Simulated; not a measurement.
# A breaking trace: 1-atom Cu bridge, between Cu (111) faces with pyramids, part 7 of 7

When does the contact break, and what does it conduct before?

DFT PBE, plane waves, PAW; relaxation of a junction, electrodes held but for their tips (the session's first sound run).

So far, conductance of the junction (G₀): step 3 (transmission, displacement 0 Å) 0.774; step 9 (displacement 0.9 Å) 0.777; step 11 (displacement 1.2 Å) 0.463; step 13 (displacement 1.5 Å) 0.254; step 15 (displacement 1.9 Å) 0.115.

### Step 18. Transmission between the leads, displacement 2.4 Å

This step: DFT PBE, plane waves, PAW; transmission of a junction between electrodes.

The transmission is computed for this geometry in the same way.

input.yaml reads:

```yaml
crystal:
  lattice:
    - [7.7003928471, 0.0, 0.0]
    - [3.8501964236, 6.6687358247, 0.0]
    - [0.0, 0.0, 25.5888595959]
  atoms:
    - { symbol: Cu, position: [0.722222222, 0.722222222, 0.0] }
    - { symbol: Cu, position: [0.722222222, 0.055555556, 0.0] }
    - { symbol: Cu, position: [0.722222222, 0.388888889, 0.0] }
    - { symbol: Cu, position: [0.055555556, 0.722222222, 0.0] }
    - { symbol: Cu, position: [0.0555555557, 0.0555555557, 0.0] }
    - { symbol: Cu, position: [0.0555555557, 0.3888888887, 0.0] }
    - { symbol: Cu, position: [0.388888889, 0.722222222, 0.0] }
    - { symbol: Cu, position: [0.3888888887, 0.0555555557, 0.0] }
    - { symbol: Cu, position: [0.388888889, 0.388888889, 0.0] }
    - { symbol: Cu, position: [0.8333333333, 0.8333333333, 0.081902105] }
    - { symbol: Cu, position: [0.833333333, 0.166666667, 0.081902105] }
    - { symbol: Cu, position: [0.833333333, 0.5, 0.081902105] }
    - { symbol: Cu, position: [0.166666667, 0.833333333, 0.081902105] }
    - { symbol: Cu, position: [0.1666666667, 0.1666666667, 0.081902105] }
    - { symbol: Cu, position: [0.166666667, 0.5, 0.081902105] }
    - { symbol: Cu, position: [0.5, 0.833333333, 0.081902105] }
    - { symbol: Cu, position: [0.5, 0.166666667, 0.081902105] }
    - { symbol: Cu, position: [0.5, 0.5, 0.081902105] }
    - { symbol: Cu, position: [0.944444444, 0.944444444, 0.16380421] }
    - { symbol: Cu, position: [0.944444444, 0.277777778, 0.16380421] }
    - { symbol: Cu, position: [0.944444444, 0.611111112, 0.16380421] }
    - { symbol: Cu, position: [0.277777778, 0.944444444, 0.16380421] }
    - { symbol: Cu, position: [0.277777778, 0.277777778, 0.16380421] }
    - { symbol: Cu, position: [0.277777778, 0.611111111, 0.16380421] }
    - { symbol: Cu, position: [0.611111112, 0.944444444, 0.16380421] }
    - { symbol: Cu, position: [0.611111111, 0.277777778, 0.16380421] }
    - { symbol: Cu, position: [0.611111111, 0.611111111, 0.16380421] }
    - { symbol: Cu, position: [0.391375153, 0.391375153, 0.2404886834] }
    - { symbol: Cu, position: [0.7172496941, 0.391375153, 0.2404886834] }
    - { symbol: Cu, position: [0.391375153, 0.7172496941, 0.2404886834] }
    - { symbol: Cu, position: [0.5, 0.5, 0.316400175] }
    - { symbol: Cu, position: [0.5, 0.5, 0.4050683922] }
    - { symbol: Cu, position: [0.5, 0.5, 0.602134778] }
    - { symbol: Cu, position: [0.6086279626, 0.6086279626, 0.6773282856] }
    - { symbol: Cu, position: [0.2827440747, 0.6086279626, 0.6773282856] }
    - { symbol: Cu, position: [0.6086279626, 0.2827440747, 0.6773282856] }
    - { symbol: Cu, position: [0.388888889, 0.388888889, 0.754293683] }
    - { symbol: Cu, position: [0.388888889, 0.722222222, 0.754293683] }
    - { symbol: Cu, position: [0.3888888887, 0.0555555557, 0.754293683] }
    - { symbol: Cu, position: [0.722222222, 0.388888889, 0.754293683] }
    - { symbol: Cu, position: [0.722222222, 0.722222222, 0.754293683] }
    - { symbol: Cu, position: [0.722222222, 0.055555556, 0.754293683] }
    - { symbol: Cu, position: [0.0555555557, 0.3888888887, 0.754293683] }
    - { symbol: Cu, position: [0.055555556, 0.722222222, 0.754293683] }
    - { symbol: Cu, position: [0.0555555557, 0.0555555557, 0.754293683] }
    - { symbol: Cu, position: [0.5, 0.5, 0.83619579] }
    - { symbol: Cu, position: [0.5, 0.833333333, 0.83619579] }
    - { symbol: Cu, position: [0.5, 0.166666667, 0.83619579] }
    - { symbol: Cu, position: [0.833333333, 0.5, 0.83619579] }
    - { symbol: Cu, position: [0.8333333333, 0.8333333333, 0.83619579] }
    - { symbol: Cu, position: [0.833333333, 0.166666667, 0.83619579] }
    - { symbol: Cu, position: [0.166666667, 0.5, 0.83619579] }
    - { symbol: Cu, position: [0.166666667, 0.833333333, 0.83619579] }
    - { symbol: Cu, position: [0.1666666667, 0.1666666667, 0.83619579] }
    - { symbol: Cu, position: [0.611111111, 0.611111111, 0.918097895] }
    - { symbol: Cu, position: [0.611111112, 0.944444444, 0.918097895] }
    - { symbol: Cu, position: [0.611111111, 0.277777778, 0.918097895] }
    - { symbol: Cu, position: [0.944444444, 0.611111112, 0.918097895] }
    - { symbol: Cu, position: [0.944444444, 0.944444444, 0.918097895] }
    - { symbol: Cu, position: [0.944444444, 0.277777778, 0.918097895] }
    - { symbol: Cu, position: [0.277777778, 0.611111111, 0.918097895] }
    - { symbol: Cu, position: [0.277777778, 0.944444444, 0.918097895] }
    - { symbol: Cu, position: [0.277777778, 0.277777778, 0.918097895] }
kpoints:
  mp_grid: { grid: [4, 4, 1] }
scf:
  occupations: { method: fermi_dirac, width: 0.1 }
hamiltonian:
  xc: pbe
output:
  transmission:
    leads: [[54, 0]]
    e_range: [-0.42, 0.42]
    de: 0.035
    kmesh: [4, 4]
  write_potential: true
  write_density: true
  volumetric_format: npy
```

Started as:

```console
dft run input.yaml --threads 16 --pin off --max-ram 61440MiB --backend cuda --events-out ev --progress --plain --runs-dir out --max-vram 78GiB
```

Numbers of over 12 decimals in the logs are rounded to 6 here.

Log:

```text
[...]
Crystal: 63 atoms, lattice volume = 1314.036 Å³
Basis set: ecut = 420 eV, 25663 PW (Γ)
Bands: 719, of which v1, the nominal top of the filled ones, is band 599 counted from 1 (598 counted from 0)
Symmetry: 6 space group operations
[...]
k-points: 4 of 16 (time reversal used)
[...]
transmission: 128 of 128 steps passed
[...]
SCF converged after 12 iterations
[...]
--- Transmission ---
  basis      : 451 plane waves across, 32 finite elements along
  points     : 4, standing for a mesh of 4 x 4
  on the GPU : 4 of these points
[...]
filled         : 18.7 meV over the level at which it is neutral
    channels       : 7.312500e0 a spin
[...]
junction   : crystal 0 to crystal 0, -0.35 to 23.14 Å
    transmission   : 4.160714e-2 a spin
[...]
resistance     : 1.5843e-1 Ω µm² beyond half of each lead's own
```

Elapsed: 35 s, on 1 × NVIDIA GB200 with 16 threads of Arm Neoverse V2, shared host; peak memory 5 GiB; 3.7 min of CPU time.

Transmission, one spin against energy, zero at the Fermi level:

```csv
energy (eV),"transmission, one spin"
-0.420,0.0392
-0.385,0.0393
-0.350,0.0394
-0.315,0.0397
-0.245,0.041
-0.210,0.0415
-0.175,0.0425
-0.140,0.0431
-0.105,0.0345
-0.070,0.0355
-0.035,0.0379
0.000,0.0416
0.035,0.0448
0.070,0.0488
0.105,0.0524
0.140,0.0562
0.175,0.0592
0.210,0.0614
0.245,0.0630
0.315,0.0641
0.350,0.0646
0.385,0.0645
0.420,0.0648
```

The conductance is 0.0416 G₀. The conductance is 0.36 times that of the last run that gave one. The lead's Hamiltonian steps by 33.2 meV, which the program calls too much for a lead. The largest term of the program's error estimate is 74 %, from band edges of the leads and from resonances.

### Step 19. Comparing the runs

Times are for 1 × NVIDIA GB200 with 16 threads of Arm Neoverse V2, shared host. Results by setting:

```csv
no.,displacement (Å),conductance at 300 K (G₀),time,memory (GiB)
1,0,0.7739,3.4 min,8.2
2,0.3,0.7750,1.7 min,4.9
3,0.6,0.7760,79 s,5.0
4,0.9,0.7773,84 s,5.0
5,1.2,0.4627,35 s,4.9
6,1.5,0.2542,35 s,4.9
7,1.9,0.1149,36 s,4.9
8,2.4,0.04160,35 s,5.0
```

The runs together. Transmission against energy, zero at the Fermi level:

```csv
energy (eV),0,0.3,0.9,1.2,1.9,2.4
-0.420,0.910,0.953,0.930,0.535,0.117,0.0392
-0.385,0.906,0.945,0.947,0.531,0.116,0.0393
-0.350,0.904,0.938,0.943,0.526,0.116,0.0394
-0.280,0.907,0.931,0.929,0.521,0.118,0.0402
-0.245,0.909,0.928,0.921,0.522,0.119,0.041
-0.210,0.920,0.930,0.921,0.522,0.120,0.0415
-0.175,0.921,0.921,0.908,0.524,0.122,0.0425
-0.140,0.901,0.881,0.857,0.513,0.123,0.0431
-0.070,0.703,0.698,0.687,0.405,0.0999,0.0355
-0.035,0.733,0.731,0.725,0.429,0.106,0.0379
0.000,0.772,0.772,0.774,0.462,0.116,0.0416
0.035,0.811,0.814,0.825,0.492,0.124,0.0448
0.070,0.849,0.857,0.873,0.525,0.134,0.0488
0.140,0.926,0.937,0.949,0.579,0.152,0.0562
0.175,0.953,0.964,0.962,0.593,0.159,0.0592
0.210,0.973,0.981,0.958,0.599,0.164,0.0614
0.245,0.984,0.987,0.944,0.598,0.167,0.0630
0.280,0.987,0.985,0.924,0.590,0.167,0.0636
0.350,0.977,0.965,0.881,0.574,0.167,0.0646
0.385,0.967,0.950,0.861,0.563,0.166,0.0645
0.420,0.955,0.934,0.844,0.555,0.166,0.0648
```

### Step 20. Results

| Property | Result |
| --- | --- |
| conductance at 0 Å | 0.774 G₀ |
| conductance at 0.3 Å | 0.775 G₀ |
| conductance at 0.6 Å | 0.776 G₀ |
| conductance at 0.9 Å | 0.777 G₀ |
| conductance at 1.2 Å | 0.463 G₀ |
| conductance at 1.5 Å | 0.254 G₀ |
| conductance at 1.9 Å | 0.115 G₀ |
| conductance at 2.4 Å | 0.0416 G₀ |
| largest mean force between two steps, from the relaxed energies | 1.31 nN |

**Reading.** Along the trace the conductance goes from 0.774 G₀ to 0.0416 G₀. The mean force, from the relaxations' energies at zero smearing, peaks at 1.31 nN between 0.6 and 0.9 Å and falls to 0.06 nN by the last step, so the contact gives way after its peak and the current then tunnels. From the first step to the last, the distance that grows most is that between a tip atom and the bridge, from 2.40 to 5.04 Å. Only 9 atoms are free. On the relaxations' thin mesh such forces are good to some tenths of a nN. Each step is relaxed from the one before without thermal motion; a real trace also samples thermal rearrangements. Transport is coherent and elastic here: the atoms are frozen, so scattering by vibrations plays no part. The free region is short: held atoms still bear up to 0.4 eV/Å after a relaxation. In 8 runs the program finds the step of the lead's Hamiltonian too large, so longer leads may change the transmission. One term of the program's error estimate for a conductance, of a junction or of the perfect wire, reaches 94 % in this session. A cell with an odd number of electrons ran without spin; a level of the scatterer near the Fermi level could split if spin were allowed.

[Logs are printed without paths, hosts, clocks, repeated set-up lines and the standing remarks that a program may print on its own settings, such as how far it seeks lower states.]

[Hosts, paths, dates, database ids (printed as entryN), source tags and the programs' standing remarks are cut or masked in the printed files.]
